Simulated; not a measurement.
# CoFe/ZnS/CoFe: predicting the conductance of a thicker barrier

How it was computed: unnamed code, plane waves with PAW datasets, PBE. Interfaces are relaxed in a short slab (with D3(BJ) where the barrier is layered), set between ideal electrode layers that go on as semi-infinite leads, and the zero-bias conductance G at 300 K comes from T(E) on a typed mesh. The error is the largest of the program's estimates from energy step, mesh, the leads' potential steps and neutrality; its separate bound for narrow resonances between the energies solved isn't counted and can be far larger. The lower electrode is CoFe (B2 001 sqrt2 x sqrt2), the upper CoFe (B2 001 sqrt2 x sqrt2) and the barrier ZnS (zinc blende 001), on a net of side 4.016 Å; d is the distance between the electrodes' last planes. The runs are spin-polarised, with magnetic electrodes parallel.

Runs in hand:

```tsv
planes in the barrier	d (Å)	G (S/m²)	error (%)	lead step (meV)
4	6.87	5.97e13	54	62
6	9.44	1.94e13	24	27
8	12.00	6.75e12	24	27
```

Task: A further run has 10 planes, d = 14.56 Å. Fit G ∝ exp(−βd) to the rows shown and predict its conductance.

A: Take y = ln G: 31.72, 30.59 and 29.54. The means are d = 9.44 Å and y = 30.62; Σ(Δd Δy) = −5.59 and Σ(Δd)² = 13.16, so the slope is −0.425 Å⁻¹ (β = 0.425 Å⁻¹). At d = 14.56 Å, y = 30.62 − 0.425 × 5.12 = 28.44, or G = 2.25e12 S/m².

Check: The run gave 2.63e12 S/m², with an error estimate of 45 % and a lead step of 62 meV. The prediction is 0.856 times that, too low by 14 %. That lies within the runs' own error estimates, carried through the fit.

**Limits.** The interfaces are ideal, one cell wide, strained to a common net and relaxed from one registry with their symmetry kept. PBE's gaps are too small, so true decay constants are likely larger where the Fermi level lies deep in a gap. No spin-orbit coupling, phonons, disorder or image charges enter. The rows shown are chosen by tests on error estimates (under 100 to 120 %), lead steps (under 150 meV, though the program warns over 25), intact interfaces and, for fits, a steady trend in the rows shown; the data set holds 414 series of this kind, and not all pass.

Measured cost of this study's runs, whether or not they are used above (PBE, spin-polarised, cutoff 420 eV), all on 1 × NVIDIA GB200 with 8 threads of Arm Neoverse V2, shared host:

| run | formula | atoms | k-mesh | wall time |
| --- | --- | --- | --- | --- |
| cell relaxation | FeCo | 4 | 8×8×11 | 6.5 s |
| relaxation of atoms | Zn3Fe8Co8S3 | 22 | 6×6×1 | 23 s |
| SCF and transmission | ZnFe12Co14S | 56 | 8×8×1 | 4.3 min |
| SCF and transmission | Zn3Fe24Co28S3 | 58 | 8×8×1 | 4.5 min |
| SCF and transmission | ZnFe6Co7S | 60 | 8×8×1 | 4.7 min |
| SCF and transmission | Zn5Fe24Co28S5 | 62 | 8×8×1 | 4.8 min |

[Logs are printed without paths, hosts, clocks, repeated set-up lines and the standing remarks that a program may print on its own settings, such as how far it seeks lower states.]
